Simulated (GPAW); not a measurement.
## A Mo chain with one bond drawn out by 0.6 Å: converging a transmission

Aim: the cheapest settings that leave the conductance of a Mo chain with one bond drawn out by 0.6 Å unchanged.

Method: GPAW LCAO, PAW setups; Landauer transmission from Green's functions with principal layers (ASE), zero bias, in GPAW 26.7.0.

### Step 1. Starting point

The cell holds 14 atoms: 14 Mo. Its edges and angles: a = 9.000 Å, b = 9.000 Å, c = 32.100 Å, α = 90.0°, β = 90.0°, γ = 90.0°. Regions: left lead, 7 atoms (7 Mo); right lead, 7 atoms (7 Mo). Vacuum lies along a and b. The structure is stacked along c, and the current runs across the ab planes.

### Step 2. The reference run

All settings start at ordinary values; they are then varied in turn, with meshes following the cell where its length changes.

Contents of run.py:

```python
import json
import numpy as np
from ase import Atoms
from ase.transport.calculators import TransportCalculator
from gpaw import GPAW, FermiDirac
from gpaw.lcao.tools import get_lcao_hamiltonian
from scipy.linalg import eigh

# The junction with lead layers at both ends, along the third cell vector
device = Atoms(
    ['Mo', 'Mo', 'Mo', 'Mo', 'Mo', 'Mo', 'Mo', 'Mo', 'Mo', 'Mo', 'Mo', 'Mo', 'Mo', 'Mo'],
    positions=[
        [4.50000, 4.50000, 1.12500],
        [4.50000, 4.50000, 3.37500],
        [4.50000, 4.50000, 5.62500],
        [4.50000, 4.50000, 7.87500],
        [4.50000, 4.50000, 10.12500],
        [4.50000, 4.50000, 12.37500],
        [4.50000, 4.50000, 14.62500],
        [4.50000, 4.50000, 17.47500],
        [4.50000, 4.50000, 19.72500],
        [4.50000, 4.50000, 21.97500],
        [4.50000, 4.50000, 24.22500],
        [4.50000, 4.50000, 26.47500],
        [4.50000, 4.50000, 28.72500],
        [4.50000, 4.50000, 30.97500]],
    cell=[[9.0, 0.0, 0.0], [0.0, 9.0, 0.0], [0.0, 0.0, 32.1]],
    pbc=True)

# One principal layer of the lead: the first 5 atoms of the device
lead = Atoms(
    ['Mo', 'Mo', 'Mo', 'Mo', 'Mo'],
    positions=[
        [4.50000, 4.50000, 1.12500],
        [4.50000, 4.50000, 3.37500],
        [4.50000, 4.50000, 5.62500],
        [4.50000, 4.50000, 7.87500],
        [4.50000, 4.50000, 10.12500]],
    cell=[[9.0, 0.0, 0.0], [0.0, 9.0, 0.0], [0.0, 0.0, 11.25]],
    pbc=True)

settings = dict(mode='lcao', basis='dzp', xc='LDA', h=0.2,
                occupations=FermiDirac(0.1), maxiter=250,
                mixer=dict(beta=0.1, nmaxold=8, weight=100.0),
                convergence=dict(density=0.0001))
energies = np.arange(-2, 2 + 1e-9, 0.05)
eta = 0.0001
n1, n2 = 1, 1
# k and -k transmit alike, so half of the mesh across the current serves
mesh = [(i, j) for i in range(n1) for j in range(n2) if (i, j) <= (-i % n1, -j % n2)]
weights = np.array([1 if (i, j) == (-i % n1, -j % n2) else 2 for i, j in mesh]) / (n1 * n2)

# [... helper functions left out ...]
fermi_lead = ground_state(lead, (1, 1, 10), 'lead.txt')
fermi_device = ground_state(device, (1, 1, 3), 'device.txt')
# [... loop over the mesh left out, but for ...]
        # Shift the lead onto the potential of the device's first layer
        shift = ((H[:, 0, 0] - H0[:, 0, 0]) / S0[0, 0]).real.mean()
# [...]
kT = 8.617333e-5 * 300
bias = [0.1, 0.2, 0.5, 1.0, 1.5, 2.0]
# [... integrals and printing left out ...]
```

Run with:

```sh
OMP_NUM_THREADS=1 OPENBLAS_NUM_THREADS=2 python run.py
```

Log:

```text
basis functions: device 406, principal layer 145
Fermi level: lead -2.9955 eV, device -3.0036 eV; lead shifted by 0.0081 eV
largest coupling past the next layer 2.75e-05 eV, largest misfit of the first layer 0.068 eV
  E-E_F (eV)   T (one spin)  [channel counts left out]
    -2.000    1.2709e+00
    -1.950    1.2959e+00
    -1.900    1.3211e+00
    -1.850    1.3467e+00
    -1.800    1.3728e+00
    -1.750    1.4000e+00
    -1.700    1.4290e+00
    -1.650    1.4606e+00
    -1.600    1.4982e+00
    -1.550    1.5535e+00
    -1.500    1.5660e+00
    -1.450    1.6924e+00
    -1.400    1.7126e+00
    -1.350    1.6125e+00
    -1.300    1.6523e+00
    -1.250    1.7869e+00
[...]
1.650    2.6429e+00
     1.700    2.6423e+00
     1.750    2.6401e+00
     1.800    2.6320e+00
     1.850    2.6100e+00
     1.900    2.5562e+00
     1.950    2.4366e+00
     2.000    2.1559e+00
conductance at 300 K: 3.266 G0 a cell; thermopower -0.04753 uV/K
current from the zero-bias T(E) at 0.1 V: 25.294 uA
current from the zero-bias T(E) at 0.2 V: 50.526 uA
current from the zero-bias T(E) at 0.5 V: 125.33 uA
current from the zero-bias T(E) at 1.0 V: 244.35 uA
current from the zero-bias T(E) at 1.5 V: 352.54 uA
current from the zero-bias T(E) at 2.0 V: 450.74 uA
```

It took 2.5 min on 2 threads of Intel Xeon 6975P-C (Granite Rapids), shared host; peak memory 1.3 GiB.

Numbers from this step:

| Item | Value |
| --- | --- |
| conductance | 3.266 G₀ |
| largest coupling past the next principal layer | 2.75e-5 eV |
| largest misfit of the first principal layer | 0.06776 eV |
| shift that aligns the lead | 0.008112 eV |
| basis functions of the junction | 406 |
| basis functions of a principal layer | 145 |
| transmission at the Fermi level (one spin) | 3.270 |

One spin. Transmission, zone mean against energy, zero at the Fermi level:

```tsv
energy (eV)	transmission, zone mean
-2.00	1.27
-1.90	1.32
-1.80	1.37
-1.70	1.43
-1.55	1.55
-1.45	1.69
-1.35	1.61
-1.25	1.79
-1.15	1.93
-1.05	2.02
-0.90	2.13
-0.80	2.22
-0.70	2.43
-0.60	2.65
-0.50	2.80
-0.40	2.98
-0.25	3.16
-0.15	3.23
-0.05	3.27
0.00	3.27
0.05	3.27
0.15	3.24
0.25	3.20
0.40	3.14
0.50	3.08
0.60	3.01
0.70	2.96
0.80	2.92
0.90	2.90
1.05	2.84
1.15	2.79
1.25	2.74
1.35	2.63
1.45	2.63
1.55	2.64
1.70	2.64
1.80	2.63
1.90	2.56
2.00	2.16
```

Not self-consistent under bias; the bias window is split evenly. The current through one cell, from the zero-bias transmission by bias:

```tsv
bias (V)	current through one cell, from the zero-bias transmission (μA)
0.100	25.3
0.200	50.5
0.500	125
1.000	244
1.500	353
2.000	451
```

Couplings past the next layer reach 2.7e-5 eV, small enough to drop; the matrix elements of the cell's first layer differ from the bulk lead's by up to 0.068 eV. That layer keeps its own values in the calculation, and only beyond it is the lead taken as perfect. The Fermi levels of lead and junction count from different zeros of potential, one for each periodic cell; with both set to zero, the small remaining shift is what aligns them. By hand: G = 3.266 × 77.48 μS = 253 μS, a resistance of 3.95 kΩ; at 0.1 V a linear junction would pass 25.3 μA, and the integral over the bias window gives 25.3 μA.

### Step 3. Varying the periods in a principal layer

A principal layer must be long enough that orbitals couple only to the neighbouring layers.

Changes to run.py since step 2:

```diff
@@ -29,5 +29,5 @@
 
-# One principal layer of the lead: the first 5 atoms of the device
+# One principal layer of the lead: the first 3 atoms of the device
 lead = Atoms(
-    ['Mo', 'Mo', 'Mo', 'Mo', 'Mo'],
+    ['Mo', 'Mo', 'Mo'],
     positions=[
@@ -35,6 +35,4 @@
         [4.50000, 4.50000, 3.37500],
-        [4.50000, 4.50000, 5.62500],
-        [4.50000, 4.50000, 7.87500],
-        [4.50000, 4.50000, 10.12500]],
-    cell=[[9.0, 0.0, 0.0], [0.0, 9.0, 0.0], [0.0, 0.0, 11.25]],
+        [4.50000, 4.50000, 5.62500]],
+    cell=[[9.0, 0.0, 0.0], [0.0, 9.0, 0.0], [0.0, 0.0, 6.75]],
     pbc=True)
@@ -53,3 +51,3 @@
 # [... helper functions left out ...]
-fermi_lead = ground_state(lead, (1, 1, 10), 'lead.txt')
+fermi_lead = ground_state(lead, (1, 1, 17), 'lead.txt')
 fermi_device = ground_state(device, (1, 1, 3), 'device.txt')
```

Log:

```text
basis functions: device 406, principal layer 87
Fermi level: lead -2.9955 eV, device -3.0036 eV; lead shifted by 0.0053 eV
largest coupling past the next layer 3.05e-01 eV, largest misfit of the first layer 0.038 eV
  E-E_F (eV)   T (one spin)  [channel counts left out]
    -2.000    1.2665e+00
    -1.950    1.2940e+00
    -1.900    1.3238e+00
    -1.850    1.3722e+00
    -1.800    1.3472e+00
    -1.750    1.3879e+00
    -1.700    1.4205e+00
    -1.650    1.4549e+00
    -1.600    1.4954e+00
    -1.550    1.5535e+00
    -1.500    1.6186e+00
    -1.450    1.6485e+00
    -1.400    1.7146e+00
    -1.350    1.7840e+00
    -1.300    1.8422e+00
    -1.250    1.8890e+00
[...]
1.650    2.6568e+00
     1.700    2.6585e+00
     1.750    2.6563e+00
     1.800    2.6467e+00
     1.850    2.6224e+00
     1.900    2.5673e+00
     1.950    2.4392e+00
     2.000    1.7039e+00
conductance at 300 K: 3.2668 G0 a cell; thermopower 0.1475 uV/K
current from the zero-bias T(E) at 0.1 V: 25.302 uA
current from the zero-bias T(E) at 0.2 V: 50.549 uA
current from the zero-bias T(E) at 0.5 V: 125.49 uA
current from the zero-bias T(E) at 1.0 V: 244.88 uA
current from the zero-bias T(E) at 1.5 V: 353.58 uA
current from the zero-bias T(E) at 2.0 V: 452.09 uA
```

It took 2.1 min on 2 threads; peak memory 1.3 GiB.

This step gave:

| Quantity | Value |
| --- | --- |
| conductance | 3.267 G₀ |
| largest coupling past the next principal layer | 0.3051 eV |
| largest misfit of the first principal layer | 0.03842 eV |
| shift that aligns the lead | 0.005268 eV |
| basis functions of a principal layer | 87 |
| transmission at the Fermi level (one spin) | 3.271 |

One spin. Table of transmission, zone mean by energy, zero at the Fermi level:

```tsv
energy (eV)	transmission, zone mean
-2.00	1.27
-1.90	1.32
-1.80	1.35
-1.70	1.42
-1.55	1.55
-1.45	1.65
-1.35	1.78
-1.25	1.89
-1.15	1.97
-1.05	2.05
-0.90	2.12
-0.80	2.22
-0.70	2.44
-0.60	2.66
-0.50	2.82
-0.40	2.99
-0.25	3.18
-0.15	3.25
-0.05	3.27
0.00	3.27
0.05	3.26
0.15	3.23
0.25	3.20
0.40	3.14
0.50	3.09
0.60	3.02
0.70	2.96
0.80	2.94
0.90	2.91
1.05	2.87
1.15	2.60
1.25	2.70
1.35	2.61
1.45	2.63
1.55	2.65
1.70	2.66
1.80	2.65
1.90	2.57
2.00	1.70
```

Not self-consistent under bias; the bias window is split evenly. Table of current through one cell, from the zero-bias transmission by bias:

```tsv
bias (V)	current through one cell, from the zero-bias transmission (μA)
0.100	25.3
0.200	50.5
0.500	125
1.000	245
1.500	354
2.000	452
```

The conductance equals that of the base run to 0.2 %. Couplings past the next layer reach 0.31 eV, too large to drop without error; the matrix elements of the cell's first layer differ from the bulk lead's by up to 0.038 eV. That layer keeps its own values in the calculation, and only beyond it is the lead taken as perfect.

### Step 4. Periods in a principal layer

Changes to run.py since step 3:

```diff
@@ -29,5 +29,5 @@
 
-# One principal layer of the lead: the first 3 atoms of the device
+# One principal layer of the lead: the first 4 atoms of the device
 lead = Atoms(
-    ['Mo', 'Mo', 'Mo'],
+    ['Mo', 'Mo', 'Mo', 'Mo'],
     positions=[
@@ -35,4 +35,5 @@
         [4.50000, 4.50000, 3.37500],
-        [4.50000, 4.50000, 5.62500]],
-    cell=[[9.0, 0.0, 0.0], [0.0, 9.0, 0.0], [0.0, 0.0, 6.75]],
+        [4.50000, 4.50000, 5.62500],
+        [4.50000, 4.50000, 7.87500]],
+    cell=[[9.0, 0.0, 0.0], [0.0, 9.0, 0.0], [0.0, 0.0, 9.0]],
     pbc=True)
@@ -51,3 +52,3 @@
 # [... helper functions left out ...]
-fermi_lead = ground_state(lead, (1, 1, 17), 'lead.txt')
+fermi_lead = ground_state(lead, (1, 1, 13), 'lead.txt')
 fermi_device = ground_state(device, (1, 1, 3), 'device.txt')
```

Log:

```text
basis functions: device 406, principal layer 116
Fermi level: lead -3.0000 eV, device -3.0036 eV; lead shifted by 0.0030 eV
largest coupling past the next layer 8.41e-03 eV, largest misfit of the first layer 0.064 eV
  E-E_F (eV)   T (one spin)  [channel counts left out]
    -2.000    1.3393e+00
    -1.950    1.3608e+00
    -1.900    1.3823e+00
    -1.850    1.4041e+00
    -1.800    1.4264e+00
    -1.750    1.4498e+00
    -1.700    1.4751e+00
    -1.650    1.5042e+00
    -1.600    1.5415e+00
    -1.550    1.6085e+00
    -1.500    1.7553e+00
    -1.450    1.7969e+00
    -1.400    1.8366e+00
    -1.350    1.8674e+00
    -1.300    1.9004e+00
    -1.250    1.9400e+00
[...]
1.650    2.6636e+00
     1.700    2.6664e+00
     1.750    2.8893e+00
     1.800    2.6427e+00
     1.850    2.6237e+00
     1.900    2.5723e+00
     1.950    2.4541e+00
     2.000    2.1447e+00
conductance at 300 K: 3.2753 G0 a cell; thermopower 0.04447 uV/K
current from the zero-bias T(E) at 0.1 V: 25.368 uA
current from the zero-bias T(E) at 0.2 V: 50.684 uA
current from the zero-bias T(E) at 0.5 V: 125.83 uA
current from the zero-bias T(E) at 1.0 V: 243.77 uA
current from the zero-bias T(E) at 1.5 V: 351.23 uA
current from the zero-bias T(E) at 2.0 V: 450.11 uA
```

Wall time 2.2 min (2 threads); peak memory 1.3 GiB.

Numbers from this step:

```yaml
conductance: 3.275 G₀
largest_coupling_past_the_next_principal_layer: 0.008405 eV
largest_misfit_of_the_first_principal_layer: 0.06400 eV
shift_that_aligns_the_lead: 0.003033 eV
basis_functions_of_a_principal_layer: 116
transmission_at_the_fermi_level_one_spin: 3.279
```

One spin. The transmission, zone mean by energy, zero at the Fermi level:

energy (eV), transmission, zone mean and a bar from the least value:
```
    -2.00       1.34 
    -1.85       1.40 #
    -1.70       1.48 ##
    -1.60       1.54 ###
    -1.45       1.80 #######
    -1.30       1.90 #########
    -1.15       2.02 ##########
    -1.05       2.08 ###########
    -0.90       2.16 #############
    -0.75       2.35 ################
    -0.60       2.67 #####################
    -0.50       2.83 #######################
    -0.40       2.98 #########################
    -0.35       2.71 #####################
    -0.20       3.22 #############################
    -0.05       3.28 ##############################
     0.00       3.28 ##############################
     0.05       3.27 ##############################
     0.20       3.23 #############################
     0.35       3.17 ############################
     0.50       3.05 ##########################
     0.60       3.03 ##########################
     0.75       2.95 #########################
     0.90       2.90 ########################
     1.05       2.84 #######################
     1.15       2.78 ######################
     1.30       2.69 #####################
     1.45       2.64 ####################
     1.60       2.66 ####################
     1.70       2.67 #####################
     1.75       2.89 ########################
     1.85       2.62 ####################
     2.00       2.14 ############
```

Not self-consistent under bias; the bias window is split evenly. The current through one cell, from the zero-bias transmission by bias:

```tsv
bias (V)	current through one cell, from the zero-bias transmission (μA)
0.100	25.4
0.200	50.7
0.500	126
1.000	244
1.500	351
2.000	450
```

The conductance, 3.28 G₀, lies 0.3 % above that of the base run. Couplings past the next layer reach 0.0084 eV, small for the conductance, though enough to leave ripples in T(E); the matrix elements of the cell's first layer differ from the bulk lead's by up to 0.064 eV. That layer keeps its own values in the calculation, and only beyond it is the lead taken as perfect.

### Step 5. Periods in a principal layer

Changes to run.py since step 4:

```diff
@@ -29,5 +29,5 @@
 
-# One principal layer of the lead: the first 4 atoms of the device
+# One principal layer of the lead: the first 6 atoms of the device
 lead = Atoms(
-    ['Mo', 'Mo', 'Mo', 'Mo'],
+    ['Mo', 'Mo', 'Mo', 'Mo', 'Mo', 'Mo'],
     positions=[
@@ -36,4 +36,6 @@
         [4.50000, 4.50000, 5.62500],
-        [4.50000, 4.50000, 7.87500]],
-    cell=[[9.0, 0.0, 0.0], [0.0, 9.0, 0.0], [0.0, 0.0, 9.0]],
+        [4.50000, 4.50000, 7.87500],
+        [4.50000, 4.50000, 10.12500],
+        [4.50000, 4.50000, 12.37500]],
+    cell=[[9.0, 0.0, 0.0], [0.0, 9.0, 0.0], [0.0, 0.0, 13.5]],
     pbc=True)
@@ -52,3 +54,3 @@
 # [... helper functions left out ...]
-fermi_lead = ground_state(lead, (1, 1, 13), 'lead.txt')
+fermi_lead = ground_state(lead, (1, 1, 9), 'lead.txt')
 fermi_device = ground_state(device, (1, 1, 3), 'device.txt')
```

Log:

```text
basis functions: device 406, principal layer 174
Fermi level: lead -2.9996 eV, device -3.0036 eV; lead shifted by 0.0072 eV
largest coupling past the next layer 3.74e-10 eV, largest misfit of the first layer 0.170 eV
  E-E_F (eV)   T (one spin)  [channel counts left out]
    -2.000    1.2641e+00
    -1.950    1.2898e+00
    -1.900    1.3156e+00
[...]
1.950    2.4277e+00
     2.000    2.1835e+00
conductance at 300 K: 3.2669 G0 a cell; thermopower -0.0166 uV/K
current from the zero-bias T(E) at 0.1 V: 25.302 uA
current from the zero-bias T(E) at 0.2 V: 50.544 uA
current from the zero-bias T(E) at 0.5 V: 125.42 uA
current from the zero-bias T(E) at 1.0 V: 244.66 uA
current from the zero-bias T(E) at 1.5 V: 353.08 uA
current from the zero-bias T(E) at 2.0 V: 451.38 uA
```

The job ended after 2.4 min (2 threads; peak memory 1.4 GiB).

One spin. Transmission, zone mean against energy, zero at the Fermi level:

```tsv
energy (eV)	transmission, zone mean
-2.00	1.26
-1.85	1.34
-1.70	1.43
-1.60	1.50
-1.45	1.62
-1.30	1.80
-1.15	1.97
-1.05	2.04
-0.90	2.13
-0.75	2.32
-0.60	2.66
-0.50	2.82
-0.35	3.06
-0.20	3.21
-0.05	3.27
0.00	3.27
0.05	3.27
0.20	3.22
0.35	3.16
0.50	3.08
0.60	3.02
0.75	2.94
0.90	2.91
1.05	2.84
1.15	2.79
1.30	2.69
1.45	2.63
1.60	2.65
1.70	2.65
1.85	2.62
2.00	2.18
```

The conductance equals that of the base run to 0.2 %. Couplings past the next layer reach 3.7e-10 eV, small enough to drop; the matrix elements of the cell's first layer differ from the bulk lead's by up to 0.17 eV. That layer keeps its own values in the calculation, and only beyond it is the lead taken as perfect.

### Step 6. Convergence in the periods in a principal layer

The runs and the base run on one axis.

This step: convergence of the conductance (GPAW 26.7.0).

The conductance by periods in a principal layer:

```tsv
periods in a principal layer	conductance (G₀)
3.00	3.27
4.00	3.28
5.00	3.27
6.00	3.27
```

### Step 7. Varying the k-points along the lead: lead_nz = 2

The lead's own mesh along the current sets its density and potential; where the lead is aligned to the junction's end layer, a rigid shift drops out.

This step: GPAW LCAO, PAW setups; Landauer transmission from Green's functions with principal layers (ASE), zero bias (GPAW 26.7.0).

Changes to run.py since step 5:

```diff
@@ -29,5 +29,5 @@
 
-# One principal layer of the lead: the first 6 atoms of the device
+# One principal layer of the lead: the first 5 atoms of the device
 lead = Atoms(
-    ['Mo', 'Mo', 'Mo', 'Mo', 'Mo', 'Mo'],
+    ['Mo', 'Mo', 'Mo', 'Mo', 'Mo'],
     positions=[
@@ -37,5 +37,4 @@
         [4.50000, 4.50000, 7.87500],
-        [4.50000, 4.50000, 10.12500],
-        [4.50000, 4.50000, 12.37500]],
-    cell=[[9.0, 0.0, 0.0], [0.0, 9.0, 0.0], [0.0, 0.0, 13.5]],
+        [4.50000, 4.50000, 10.12500]],
+    cell=[[9.0, 0.0, 0.0], [0.0, 9.0, 0.0], [0.0, 0.0, 11.25]],
     pbc=True)
@@ -54,3 +53,3 @@
 # [... helper functions left out ...]
-fermi_lead = ground_state(lead, (1, 1, 9), 'lead.txt')
+fermi_lead = ground_state(lead, (1, 1, 2), 'lead.txt')
 fermi_device = ground_state(device, (1, 1, 3), 'device.txt')
```

Log:

```text
basis functions: device 406, principal layer 145
Fermi level: lead -2.9934 eV, device -3.0036 eV; lead shifted by 0.0013 eV
largest coupling past the next layer 2.75e-05 eV, largest misfit of the first layer 0.080 eV
  E-E_F (eV)   T (one spin)  [channel counts left out]
    -2.000    1.2761e+00
    -1.950    1.3028e+00
    -1.900    1.3296e+00
    -1.850    1.3565e+00
    -1.800    1.3838e+00
    -1.750    1.4118e+00
    -1.700    1.4413e+00
    -1.650    1.4753e+00
    -1.600    1.5177e+00
    -1.550    1.6279e+00
    -1.500    1.8389e+00
    -1.450    1.9638e+00
    -1.400    1.9713e+00
    -1.350    1.9515e+00
    -1.300    1.9404e+00
    -1.250    1.9460e+00
[...]
1.650    2.6749e+00
     1.700    2.6833e+00
     1.750    2.6877e+00
     1.800    2.6892e+00
     1.850    2.6839e+00
     1.900    2.6602e+00
     1.950    2.5735e+00
     2.000    2.0265e+00
conductance at 300 K: 3.2709 G0 a cell; thermopower 0.09113 uV/K
current from the zero-bias T(E) at 0.1 V: 25.333 uA
current from the zero-bias T(E) at 0.2 V: 50.609 uA
current from the zero-bias T(E) at 0.5 V: 125.63 uA
current from the zero-bias T(E) at 1.0 V: 245.56 uA
current from the zero-bias T(E) at 1.5 V: 354.77 uA
current from the zero-bias T(E) at 2.0 V: 453.55 uA
```

The job ended after 2.2 min (2 threads; peak memory 1.3 GiB).

Numbers from this step:

| Property | Result |
| --- | --- |
| conductance | 3.271 G₀ |
| largest coupling past the next principal layer | 2.75e-5 eV |
| largest misfit of the first principal layer | 0.08017 eV |
| shift that aligns the lead | 0.001323 eV |
| basis functions of a principal layer | 145 |
| transmission at the Fermi level (one spin) | 3.275 |

One spin. Table of transmission, zone mean by energy, zero at the Fermi level:

```tsv
energy (eV)	transmission, zone mean
-2.00	1.28
-1.90	1.33
-1.80	1.38
-1.70	1.44
-1.55	1.63
-1.45	1.96
-1.35	1.95
-1.25	1.95
-1.15	1.99
-1.05	2.04
-0.90	2.13
-0.80	2.22
-0.70	2.45
-0.60	2.68
-0.50	2.85
-0.40	3.02
-0.25	3.19
-0.15	3.24
-0.05	3.27
0.00	3.27
0.05	3.27
0.15	3.24
0.25	3.20
0.40	3.15
0.50	3.10
0.60	3.04
0.70	2.98
0.80	2.95
0.90	2.93
1.05	2.86
1.15	2.80
1.25	2.75
1.35	2.64
1.45	2.65
1.55	2.66
1.70	2.68
1.80	2.69
1.90	2.66
2.00	2.03
```

Not self-consistent under bias; the bias window is split evenly. The current through one cell, from the zero-bias transmission by bias:

```tsv
bias (V)	current through one cell, from the zero-bias transmission (μA)
0.100	25.3
0.200	50.6
0.500	126
1.000	246
1.500	355
2.000	454
```

The conductance equals that of the base run to 0.2 %.

[end of part 1 of 4]

[Logs are printed without paths, hosts, clocks, repeated set-up lines and the standing remarks that a program may print on its own settings, such as how far it seeks lower states.]

[Hosts, paths, dates, database ids (printed as entryN), source tags and the programs' standing remarks are cut or masked in the printed files.]
